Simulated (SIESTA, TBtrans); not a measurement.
# Green-function transport: 5 atomic layers of Ge(001), Ge-terminated, between Pt(100) leads (relaxed at zero bias, lead layers held)

A study of how the conductance of 5 atomic layers of Ge(001), Ge-terminated, between Pt(100) leads (relaxed at zero bias, lead layers held) changes with the level of theory. The current runs along the third cell vector; the first and last atoms are layers of the leads.

Main program and level: SIESTA 5.4.2 and TBtrans 5.4.2; PBE, numerical atomic orbitals (DZP), PseudoDojo norm-conserving files converted to PSML; other levels are named step by step, in the first sound run; inputs show where later runs differ.

Most raw output is cut from this account.

## 1. Set-up

The cell holds 31 atoms: 26 Pt and 5 Ge. Its edges and angles: a = 3.970 Å, b = 3.970 Å, c = 33.192 Å, α = 90.0°, β = 90.0°, γ = 90.0°. Regions: left electrode layer, 8 atoms (8 Pt); scattering region, 15 atoms (10 Pt and 5 Ge); right electrode layer, 8 atoms (8 Pt). The structure's axis is c.

## 2. Relaxation with the leads held

Contact distances set the coupling to the leads, so they are relaxed before any transport step; the lead layers are held so that they stay copies of the electrode cell.

Input file RELAX.fdf:

```
SystemLabel RELAX
NumberOfAtoms 31
NumberOfSpecies 2
%block ChemicalSpeciesLabel
  1 78 Pt
  2 32 Ge
%endblock ChemicalSpeciesLabel
LatticeConstant 1.0 Ang
%block LatticeVectors
  3.970000 0.000000 0.000000
  0.000000 3.970000 0.000000
  0.000000 0.000000 33.192035
%endblock LatticeVectors
AtomicCoordinatesFormat Ang
%block AtomicCoordinatesAndAtomicSpecies
  0.000000 0.000000 0.992500 1
  1.985000 1.985000 0.992500 1
  1.985000 0.000000 2.977500 1
  0.000000 1.985000 2.977500 1
  0.000000 0.000000 4.962500 1
  1.985000 1.985000 4.962500 1
  1.985000 0.000000 6.947500 1
  0.000000 1.985000 6.947500 1
  0.000000 0.000000 8.932500 1
  1.985000 1.985000 8.932500 1
  1.985000 0.000000 10.917500 1
  0.000000 1.985000 10.917500 1
  0.000000 0.000000 12.658010 2
  1.985000 0.000000 14.130764 2
  1.985000 1.985000 15.603517 2
  0.000000 1.985000 17.076271 2
  0.000000 0.000000 18.549025 2
  1.985000 0.000000 20.289535 1
  0.000000 1.985000 20.289535 1
  0.000000 0.000000 22.274535 1
  1.985000 1.985000 22.274535 1
  1.985000 0.000000 24.259535 1
  0.000000 1.985000 24.259535 1
  0.000000 0.000000 26.244535 1
  1.985000 1.985000 26.244535 1
  1.985000 0.000000 28.229535 1
  0.000000 1.985000 28.229535 1
  0.000000 0.000000 30.214535 1
  1.985000 1.985000 30.214535 1
  1.985000 0.000000 32.199535 1
  0.000000 1.985000 32.199535 1
%endblock AtomicCoordinatesAndAtomicSpecies
XC.Functional GGA
XC.Authors PBE
PAO.BasisSize DZP
PAO.EnergyShift 0.01 Ry
PAO.SplitNorm 0.15
Mesh.Cutoff 200 Ry
ElectronicTemperature 1200 K
Spin non-polarized
MaxSCFIterations 100
SCF.MustConverge false
SCF.DM.Tolerance 0.001
SCF.H.Tolerance 0.01 eV
SCF.Mixer.Method Pulay
SCF.Mixer.Weight 0.1
SCF.Mixer.History 8
WriteMullikenPop 1
%block kgrid.MonkhorstPack
  4 0 0 0.0
  0 4 0 0.0
  0 0 1 0.0
%endblock kgrid.MonkhorstPack
Diag.ParallelOverK true
MD.TypeOfRun Broyden
MD.Steps 14
MD.MaxForceTol 0.1 eV/Ang
MD.MaxDispl 0.15 Ang
Geometry.Must.Converge false
WriteForces true
WriteMDXmol true
%block Geometry.Constraints
  atom [1 -- 8]
  atom [24 -- 31]
%endblock Geometry.Constraints
```

Started as:

```console
$ OMP_NUM_THREADS=1 mpirun -n 4 siesta RELAX.fdf > relax.out
```

Elapsed: 18 min, on 4 MPI ranks of Arm Neoverse N1, shared host; peak memory 1.2 GiB.

Step by step:

| step | energy less that of the first step (eV) |
| --- | --- |
| 1 | 0.0000 |
| 2 | -0.1583 |
| 3 | -0.3327 |
| 4 | -0.3508 |
| 5 | -0.3581 |
| 6 | -0.3754 |
| 7 | -0.3785 |
| 8 | -0.3887 |
| 9 | -0.4011 |

The atoms that moved most (Å):

| atom | dx | dy | dz | length |
| --- | --- | --- | --- | --- |
| Ge17 | 0.000 | 0.000 | 0.201 | 0.201 |
| Ge13 | 0.000 | 0.000 | -0.195 | 0.195 |
| Pt19 | 0.000 | 0.000 | 0.095 | 0.095 |
| Pt11 | 0.000 | 0.000 | -0.081 | 0.081 |
| Pt21 | 0.000 | 0.000 | 0.069 | 0.069 |
| Pt20 | 0.000 | 0.000 | 0.057 | 0.057 |
| Pt10 | 0.000 | 0.000 | -0.049 | 0.049 |
| Pt22 | 0.000 | 0.000 | 0.045 | 0.045 |

Final coordinates:

```cif
data_structure
_symmetry_space_group_name_H-M 'P 1'
_symmetry_Int_Tables_number 1
_cell_length_a 3.9700
_cell_length_b 3.9700
_cell_length_c 33.1920
_cell_angle_alpha 90.000
_cell_angle_beta 90.000
_cell_angle_gamma 90.000
_cell_volume 523.14
loop_
_atom_site_label
_atom_site_type_symbol
_atom_site_fract_x
_atom_site_fract_y
_atom_site_fract_z
_atom_site_occupancy
Pt1 Pt 0.00000 0.00000 0.02990 1
Pt2 Pt 0.50000 0.50000 0.02990 1
Pt3 Pt 0.50000 0.00000 0.08971 1
Pt4 Pt 0.00000 0.50000 0.08971 1
Pt5 Pt 0.00000 0.00000 0.14951 1
Pt6 Pt 0.50000 0.50000 0.14951 1
Pt7 Pt 0.50000 0.00000 0.20931 1
Pt8 Pt 0.00000 0.50000 0.20931 1
Pt9 Pt 0.00000 0.00000 0.26804 1
Pt10 Pt 0.50000 0.50000 0.26763 1
Pt11 Pt 0.50000 0.00000 0.32647 1
Pt12 Pt 0.00000 0.50000 0.32937 1
Ge13 Ge 0.00000 0.00000 0.37549 1
Ge14 Ge 0.50000 0.00000 0.42551 1
Ge15 Ge 0.50000 0.50000 0.47014 1
Ge16 Ge 0.00000 0.50000 0.51478 1
Ge17 Ge 0.00000 0.00000 0.56489 1
Pt18 Pt 0.50000 0.00000 0.61116 1
Pt19 Pt 0.00000 0.50000 0.61414 1
Pt20 Pt 0.00000 0.00000 0.67279 1
Pt21 Pt 0.50000 0.50000 0.67316 1
Pt22 Pt 0.50000 0.00000 0.73225 1
Pt23 Pt 0.00000 0.50000 0.73167 1
Pt24 Pt 0.00000 0.00000 0.79069 1
Pt25 Pt 0.50000 0.50000 0.79069 1
Pt26 Pt 0.50000 0.00000 0.85049 1
Pt27 Pt 0.00000 0.50000 0.85049 1
Pt28 Pt 0.00000 0.00000 0.91029 1
Pt29 Pt 0.50000 0.50000 0.91029 1
Pt30 Pt 0.50000 0.00000 0.97010 1
Pt31 Pt 0.00000 0.50000 0.97010 1
```

Numbers from this step:

* free energy: -104512.4242 eV
* Fermi energy: -2.468 eV
* orbitals: 584
* largest force component on a free atom: 0.06049 eV/Å
* geometry steps: 10

The path lists 9 of the run's 10 geometries; the energy of the last one is missing from the table. From the first geometry to the last the energy changes by -0.408 eV.

## 3. The electrode

This step: PBE, numerical atomic orbitals (DZP), PseudoDojo norm-conserving files converted to PSML; periodic bulk run (SIESTA 5.4.2).

System of this step: principal layer of the lead. The cell holds 8 atoms: 8 Pt. Cell: a = 3.970 Å, b = 3.970 Å, c = 7.940 Å, α = 90.0°, β = 90.0°, γ = 90.0°. The structure's axis is c.

First the electrode alone: a periodic run of one principal layer, saved for the self-energies. Its Fermi level is the reference for all that follows.

Input file ELEC.fdf:

```
SystemLabel ELEC
NumberOfAtoms 8
NumberOfSpecies 2
%block ChemicalSpeciesLabel
  1 78 Pt
  2 32 Ge
%endblock ChemicalSpeciesLabel
LatticeConstant 1.0 Ang
%block LatticeVectors
  3.970000 0.000000 0.000000
  0.000000 3.970000 0.000000
  0.000000 0.000000 7.940000
%endblock LatticeVectors
AtomicCoordinatesFormat Ang
%block AtomicCoordinatesAndAtomicSpecies
  0.000000 0.000000 0.992500 1
  1.985000 1.985000 0.992500 1
  1.985000 0.000000 2.977500 1
  0.000000 1.985000 2.977500 1
  0.000000 0.000000 4.962500 1
  1.985000 1.985000 4.962500 1
  1.985000 0.000000 6.947500 1
  0.000000 1.985000 6.947500 1
%endblock AtomicCoordinatesAndAtomicSpecies
XC.Functional GGA
XC.Authors PBE
PAO.BasisSize DZP
PAO.EnergyShift 0.01 Ry
PAO.SplitNorm 0.15
Mesh.Cutoff 300 Ry
ElectronicTemperature 300 K
Spin non-polarized
MaxSCFIterations 200
SCF.MustConverge true
SCF.DM.Tolerance 0.0001
SCF.H.Tolerance 0.001 eV
SCF.Mixer.Method Pulay
SCF.Mixer.Weight 0.05
SCF.Mixer.History 10
WriteMullikenPop 1
%block kgrid.MonkhorstPack
  8 0 0 0.0
  0 8 0 0.0
  0 0 12 0.0
%endblock kgrid.MonkhorstPack
Diag.ParallelOverK true
TS.HS.Save true
TS.DE.Save true
```

Started as:

```console
$ OMP_NUM_THREADS=1 mpirun -n 4 siesta ELEC.fdf > periodic.lead.out
```

Elapsed: 41 s, on 4 MPI ranks; peak memory 0.79 GiB.

Numbers from this step:

```yaml
free_energy: -28419.9113 eV
fermi_energy: -2.060 eV
orbitals: 152
largest_coupling_past_the_next_principal_layer: 0 eV
```

SIESTA lists orbital radii in bohr. The longest on the lead's atoms, 6.39 bohr, is 3.38 Å, so two such orbitals overlap up to 6.77 Å; the nearest atoms of layers two apart are 10.12 Å apart. The projectors of the pseudopotentials let the Hamiltonian reach a little farther than the overlap.

The open system couples each principal layer to its neighbours alone. The stored Hamiltonian has no element past the next layer.

## 4. The junction at zero bias, case PBE, DZP, periodic

This step: PBE, numerical atomic orbitals (DZP), PseudoDojo norm-conserving files converted to PSML; periodic run of the junction (SIESTA 5.4.2).

System of this step: 5 atomic layers of Ge(001), Ge-terminated, between Pt(100) leads as built, then relaxed. The cell holds 31 atoms: 26 Pt and 5 Ge. Cell: a = 3.970 Å, b = 3.970 Å, c = 33.192 Å, α = 90.0°, β = 90.0°, γ = 90.0°. Regions: left electrode layer, 8 atoms (8 Pt); scattering region, 15 atoms (10 Pt and 5 Ge); right electrode layer, 8 atoms (8 Pt). The structure's axis is c.

The junction runs as a periodic cell, and its Hamiltonian is saved for the transmission.

Input file DEV.fdf:

```
SystemLabel DEV
NumberOfAtoms 31
NumberOfSpecies 2
%block ChemicalSpeciesLabel
  1 78 Pt
  2 32 Ge
%endblock ChemicalSpeciesLabel
LatticeConstant 1.0 Ang
%block LatticeVectors
  3.970000 0.000000 0.000000
  0.000000 3.970000 0.000000
  0.000000 0.000000 33.192035
%endblock LatticeVectors
AtomicCoordinatesFormat Ang
%block AtomicCoordinatesAndAtomicSpecies
  0.000000 0.000000 0.992500 1
  1.985000 1.985000 0.992500 1
  1.985000 0.000000 2.977500 1
  0.000000 1.985000 2.977500 1
  0.000000 0.000000 4.962500 1
  1.985000 1.985000 4.962500 1
  1.985000 0.000000 6.947500 1
  0.000000 1.985000 6.947500 1
  0.000000 0.000000 8.896893 1
  1.985000 1.985000 8.883061 1
  1.985000 0.000000 10.836361 1
  0.000000 1.985000 10.932402 1
  0.000000 -0.000000 12.463194 2
  1.985000 0.000000 14.123707 2
  1.985000 1.985000 15.604927 2
  -0.000000 1.985000 17.086578 2
  -0.000000 0.000000 18.749866 2
  1.985000 -0.000000 20.285598 1
  -0.000000 1.985000 20.384406 1
  -0.000000 0.000000 22.331207 1
  1.985000 1.985000 22.343436 1
  1.985000 0.000000 24.305020 1
  0.000000 1.985000 24.285480 1
  0.000000 0.000000 26.244535 1
  1.985000 1.985000 26.244535 1
  1.985000 0.000000 28.229535 1
  0.000000 1.985000 28.229535 1
  0.000000 0.000000 30.214535 1
  1.985000 1.985000 30.214535 1
  1.985000 0.000000 32.199535 1
  0.000000 1.985000 32.199535 1
%endblock AtomicCoordinatesAndAtomicSpecies
XC.Functional GGA
XC.Authors PBE
PAO.BasisSize DZP
PAO.EnergyShift 0.01 Ry
PAO.SplitNorm 0.15
Mesh.Cutoff 300 Ry
ElectronicTemperature 300 K
Spin non-polarized
MaxSCFIterations 200
SCF.MustConverge true
SCF.DM.Tolerance 0.0001
SCF.H.Tolerance 0.001 eV
SCF.Mixer.Method Pulay
SCF.Mixer.Weight 0.05
SCF.Mixer.History 10
WriteMullikenPop 1
%block kgrid.MonkhorstPack
  8 0 0 0.0
  0 8 0 0.0
  0 0 2 0.0
%endblock kgrid.MonkhorstPack
%block TS.Elecs
  Left
  Right
%endblock TS.Elecs
%block TS.Elec.Left
  HS ELEC.TSHS
  DM-init bulk
  chemical-potential Left
  semi-inf-direction -A3
  electrode-position 1
  bulk true
  Eta 0.0001 eV
  Out-of-core true
  tbt.Out-of-core false
%endblock TS.Elec.Left
%block TS.Elec.Right
  HS ELEC.TSHS
  DM-init bulk
  chemical-potential Right
  semi-inf-direction +A3
  electrode-position end -1
  bulk true
  Eta 0.0001 eV
  Out-of-core true
  tbt.Out-of-core false
%endblock TS.Elec.Right
%block TS.ChemPots
  Left
  Right
%endblock TS.ChemPots
%block TS.ChemPot.Left
  mu V/2
  contour.eq
    begin
      C-Left
      T-Left
    end
%endblock TS.ChemPot.Left
%block TS.Contour.C-Left
  part circle
  from -120.0 eV + V/2 to -10 kT + V/2
  points 40
  method g-legendre
%endblock TS.Contour.C-Left
%block TS.Contour.T-Left
  part tail
  from prev to inf
  points 10
  method g-fermi
%endblock TS.Contour.T-Left
%block TS.ChemPot.Right
  mu -V/2
  contour.eq
    begin
      C-Right
      T-Right
    end
%endblock TS.ChemPot.Right
%block TS.Contour.C-Right
  part circle
  from -120.0 eV - V/2 to -10 kT - V/2
  points 40
  method g-legendre
%endblock TS.Contour.C-Right
%block TS.Contour.T-Right
  part tail
  from prev to inf
  points 10
  method g-fermi
%endblock TS.Contour.T-Right
TS.Elecs.Neglect.Principal true
TS.Contours.Eq.Pole 2.5 eV
%block TS.Contours.nEq
  neq
%endblock TS.Contours.nEq
%block TS.Contour.nEq.neq
  part line
  from -|V|/2 - 5 kT to |V|/2 + 5 kT
  delta 0.02 eV
  method mid-rule
%endblock TS.Contour.nEq.neq
Diag.ParallelOverK true
SaveElectrostaticPotential true
DM.UseSaveDM true
SolutionMethod diagon
TS.HS.Save true
```

Started as:

```console
$ OMP_NUM_THREADS=1 mpirun -n 4 siesta DEV.fdf > periodic.scf0.out
```

Elapsed: 17 min, on 4 MPI ranks; peak memory 1.4 GiB.

Numbers from this step:

```
free energy  : -104511.9521 eV
Fermi energy : -2.473 eV
orbitals     : 584
lead step    : -0.02164 eV
```

This run is periodic; the leads' self-energies come in only at the next step. Counted from each run's Fermi level, the end layer's on-site energies lie 0.022 eV from those of the bulk electrode, a small step on average. The largest force on an atom between the electrode layers is 0.30 eV/Å.

## 5. T(E) at 0 V, case PBE, DZP, periodic

This step: PBE, numerical atomic orbitals (DZP), PseudoDojo norm-conserving files converted to PSML; Hamiltonian of the periodic cell between leads' self-energies (TBtrans 5.4.2).

T(E) comes from the Green function of the saved Hamiltonian with both leads attached, energy by energy.

Input file TBT.fdf:

```
TS.Voltage 0 eV
TBT.HS DEV.TSHS
%block TBT.k
  14 0 0 0.0
  0 14 0 0.0
  0 0 1 0.0
%endblock TBT.k
%block TBT.Contour.line
  from -1.02 eV to 1.02 eV
  delta 0.04 eV
  method mid-rule
%endblock TBT.Contour.line
TBT.T.Bulk true
TBT.DOS.Gf true
TBT.T.Eig 0
TBT.Elecs.Eta 0.0001 eV
%include DEV.fdf
```

Started as:

```console
$ OMP_NUM_THREADS=1 mpirun -n 4 tbtrans TBT.fdf > periodic.tbt0.out
```

The job ended after 13 min (4 MPI ranks; peak memory 0.23 GiB).

This step gave:

* transmission at the Fermi level: 0.5442
* open channels of the lead: 4.118
* conductance: 0.5561 G₀
* conductance per area: 2.73e14 S/m²

One spin. The transmission by energy, zero at the Fermi level:

| energy (eV) | transmission |
| --- | --- |
| -1.000 | 0.649 |
| -0.960 | 0.658 |
| -0.880 | 0.619 |
| -0.840 | 0.578 |
| -0.800 | 0.587 |
| -0.720 | 0.618 |
| -0.680 | 0.601 |
| -0.640 | 0.583 |
| -0.560 | 0.628 |
| -0.520 | 0.637 |
| -0.440 | 0.598 |
| -0.400 | 0.615 |
| -0.360 | 0.648 |
| -0.280 | 0.656 |
| -0.240 | 0.626 |
| -0.200 | 0.637 |
| -0.120 | 0.593 |
| -0.080 | 0.567 |
| -0.040 | 0.564 |
| 0.000 | 0.544 |
| 0.040 | 0.560 |
| 0.080 | 0.560 |
| 0.120 | 0.530 |
| 0.200 | 0.505 |
| 0.240 | 0.511 |
| 0.280 | 0.509 |
| 0.360 | 0.424 |
| 0.400 | 0.457 |
| 0.440 | 0.478 |
| 0.480 | 0.514 |
| 0.520 | 0.476 |
| 0.560 | 0.450 |
| 0.640 | 0.494 |
| 0.680 | 0.487 |
| 0.720 | 0.503 |
| 0.800 | 0.518 |
| 0.840 | 0.521 |
| 0.880 | 0.527 |
| 0.960 | 0.560 |
| 1.000 | 0.563 |

At the mean Fermi level; k in fractions of b1, b2. Transmission by k, the first 40 of 100 rows:

| k1 | k2 | weight | t |
| --- | --- | --- | --- |
| -0.4286 | 0 | 0.0102 | 0.8296 |
| -0.3571 | 0 | 0.0102 | 0.8456 |
| -0.2857 | 0 | 0.0102 | 0.8953 |
| -0.2143 | 0 | 0.0102 | 1.045 |
| -0.1429 | 0 | 0.0102 | 0.8531 |
| -0.07143 | 0 | 0.0102 | 1.333 |
| 0 | 0 | 0.005102 | 1.151 |
| 0.5 | 0 | 0.005102 | 0.8297 |
| -0.4286 | 0.07143 | 0.0102 | 1.12 |
| -0.3571 | 0.07143 | 0.0102 | 1.164 |
| -0.2857 | 0.07143 | 0.0102 | 0.9341 |
| -0.2143 | 0.07143 | 0.0102 | 0.5391 |
| -0.1429 | 0.07143 | 0.0102 | 0.1034 |
| -0.07143 | 0.07143 | 0.0102 | 0.704 |
| 0 | 0.07143 | 0.0102 | 1.325 |
| 0.07143 | 0.07143 | 0.0102 | 0.704 |
| 0.1429 | 0.07143 | 0.0102 | 0.1034 |
| 0.2143 | 0.07143 | 0.0102 | 0.5391 |
| 0.2857 | 0.07143 | 0.0102 | 0.9341 |
| 0.3571 | 0.07143 | 0.0102 | 1.164 |
| 0.4286 | 0.07143 | 0.0102 | 1.12 |
| 0.5 | 0.07143 | 0.0102 | 1.017 |
| -0.4286 | 0.1429 | 0.0102 | 0.5976 |
| -0.3571 | 0.1429 | 0.0102 | 0.2741 |
| -0.2857 | 0.1429 | 0.0102 | 0.8575 |
| -0.2143 | 0.1429 | 0.0102 | 0.7846 |
| -0.1429 | 0.1429 | 0.0102 | 0.5385 |
| -0.07143 | 0.1429 | 0.0102 | 0.1323 |
| 0 | 0.1429 | 0.0102 | 0.877 |
| 0.07143 | 0.1429 | 0.0102 | 0.1323 |
| 0.1429 | 0.1429 | 0.0102 | 0.5385 |
| 0.2143 | 0.1429 | 0.0102 | 0.7846 |
| 0.2857 | 0.1429 | 0.0102 | 0.8575 |
| 0.3571 | 0.1429 | 0.0102 | 0.2741 |
| 0.4286 | 0.1429 | 0.0102 | 0.5976 |
| 0.5 | 0.1429 | 0.0102 | 0.5647 |
| -0.4286 | 0.2143 | 0.0102 | 0.01128 |
| -0.3571 | 0.2143 | 0.0102 | 0.1723 |
| -0.2857 | 0.2143 | 0.0102 | 0.8454 |
| -0.2143 | 0.2143 | 0.0102 | 1.004 |

Mulliken DOS an atom, one spin over height of the atomic layer and energy from the Fermi level.

Ten even steps from '_' (0.1 states/eV) to '@' (8.0 states/eV), each cell a mean:
```
____________________
____________________
____________________
____________________
____________________
__________@@--::::::
__________..________
____________________
____________________
____________________
..________________..
..________________..
..______________....
..______________....
..__________________
____________________
____________________
____________________
____________________
____________________
____________________
____________________
```
Columns: height of the atomic layer (Å) from 8.89 to 24.3 (not evenly spaced); rows upwards: energy from the Fermi level (eV) from -1 to 1.

One spin. Table of open channels of the lead by energy, zero at the Fermi level:

energy (eV), open channels of the lead and a bar from the least value:
```
   -1.000       3.94 #####################
   -0.920       3.94 #####################
   -0.880       3.98 #####################
   -0.800       3.92 #####################
   -0.720       4.00 #####################
   -0.640       4.12 ######################
   -0.600       4.26 ########################
   -0.520       4.26 ########################
   -0.440       4.26 ########################
   -0.360       4.38 #########################
   -0.320       4.53 ##########################
   -0.240       4.79 ############################
   -0.160       4.99 ##############################
   -0.120       4.89 #############################
   -0.040       4.44 #########################
    0.000       4.12 ######################
    0.040       3.74 ###################
    0.120       3.07 #############
    0.160       2.80 ###########
    0.240       2.45 ########
    0.320       2.37 #######
    0.360       1.88 ###
    0.440       1.87 ###
    0.520       1.58 
    0.600       1.62 
    0.640       1.70 #
    0.720       1.78 ##
    0.800       1.70 #
    0.880       1.70 #
    0.920       1.70 #
    1.000       1.70 #
```

One spin; device region. Density of states, device against energy, zero at the Fermi level; read off at these points:

| energy (eV) | density of states, device (states/eV) |
| --- | --- |
| -1.000 | 8.03 |
| -0.920 | 7.00 |
| -0.800 | 7.07 |
| -0.720 | 6.81 |
| -0.600 | 7.28 |
| -0.520 | 7.73 |
| -0.440 | 7.28 |
| -0.320 | 8.18 |
| -0.240 | 8.96 |
| -0.160 | 9.63 |
| -0.040 | 8.87 |
| 0.000 | 8.06 |
| 0.040 | 7.35 |
| 0.080 | 10.0 |
| 0.160 | 5.49 |
| 0.240 | 4.85 |
| 0.320 | 4.61 |
| 0.440 | 3.72 |
| 0.480 | 57.3 |
| 0.520 | 2.62 |
| 0.600 | 5.65 |
| 0.720 | 2.46 |
| 0.800 | 2.17 |
| 0.920 | 1.99 |
| 1.000 | 2.20 |

The conductance is 0.556 G0. By hand: With G0 = 2e²/h = 77.48 µS, G = 0.556 × 77.48 µS = 43.1 µS, a resistance of 23.2 kΩ a cell. Per area that is a resistance of 0.00366 Ω µm², or 3.16 fΩ m² once the contact resistance of the lead's 4.101 channels (thermal mean) is taken off.

(Continued in part 2 of 2.)

[Logs are printed without paths, hosts, clocks, repeated set-up lines and the standing remarks that a program may print on its own settings, such as how far it seeks lower states.]

[Hosts, paths, dates, database ids (printed as entryN), source tags and the programs' standing remarks are cut or masked in the printed files.]
